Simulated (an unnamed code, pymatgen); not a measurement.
**An unknown phase: cell and symmetry from its lines**

Radiation: Mo Kα (mean) X-rays, λ = 0.71073 Å. One phase. It contains Cd, Mo and Ga. Its calculated density is 6.73 g/cm³.

The pattern is calculated, not measured: kinematic powder X-ray diffraction, neutral independent atoms without anomalous dispersion, Lorentz-polarisation factor of an unpolarised beam without monochromator (pymatgen; no thermal factor). In this Laue class inequivalent planes fall at the same angle; a line is named by one strong member, which may differ between radiations. Listed are all lines between 0° and 20°.

```csv
2θ (°),d (Å),I
7.368,5.5308,46.5
8.497,4.7971,8.4
10.833,3.7645,19.5
13.114,3.1120,74.6
13.465,3.0312,31.9
14.766,2.7654,32.6
15.344,2.6619,4.9
17.040,2.3986,38.5
17.564,2.3276,100.0
18.350,2.2287,28.8
```

Find the lattice, the cell and the symmetry.

A cell with tetragonal axes accounts for every line: 1/d² = (h² + k²)/a² + l²/c². Least squares over the listed lines gives 1/a² = 0.035282 and 1/c² = 0.008173 Å⁻².

| 2θ (°) | 1/d² obs | hkl | 1/d² calc |
| --- | --- | --- | --- |
| 7.368 | 0.03269 | 002 | 0.03269 |
| 8.497 | 0.04346 | 101 | 0.04345 |
| 10.833 | 0.07056 | 110 | 0.07056 |
| 13.114 | 0.10326 | 112 | 0.10325 |
| 13.465 | 0.10883 | 103 | 0.10883 |
| 14.766 | 0.13076 | 004 | 0.13076 |
| 15.344 | 0.14113 | 200 | 0.14113 |
| 17.040 | 0.17381 | 202 | 0.17382 |
| 17.564 | 0.18458 | 121 | 0.18458 |
| 18.350 | 0.20133 | 114 | 0.20132 |

Cell: a = 5.3238 Å, c = 11.0617 Å; volume 313.5 Å³.

All indices obey h+k+l=2n, so the lattice is body-centred (I). The space group sets no further condition on zones or rows. Absences alone leave I4, I-4, I4/m, I422, I4mm, I-4m2, I-42m and I4/mmm; intensities must choose among them.

The cell's mass is ρV/1.6605 = 1271 u, which 2 × CdGa2Mo4 (635.62 u each) matches.

The structure behind the pattern is CdGa2Mo4 in I-4 (no. 82):

```
site  atom       x       y       z
  2a    Cd       0       0       0
  8g    Mo  0.2304  0.8940  0.2971
  2b    Ga     1/2     1/2       0
  2c    Ga       0     1/2     1/4
```

A made-up structure: cell and coordinates come from a PBE relaxation of a made-up starting structure.

Wall times of the underlying runs (CdGa2Mo4), all on 4 threads of Arm Neoverse V2, shared host:

| program | run | level | atoms | k-mesh | cutoff | wall time |
| --- | --- | --- | --- | --- | --- | --- |
| pymatgen | X-ray powder pattern | – | – | – | – | 1.1 s |
| unnamed code | cell relaxation | PBE | 7 | 7×7×7 | 420 eV | 2.3 min |

[Logs are printed without paths, hosts, clocks, repeated set-up lines and the standing remarks that a program may print on its own settings, such as how far it seeks lower states.]

[A formula made up here can match a known compound.]
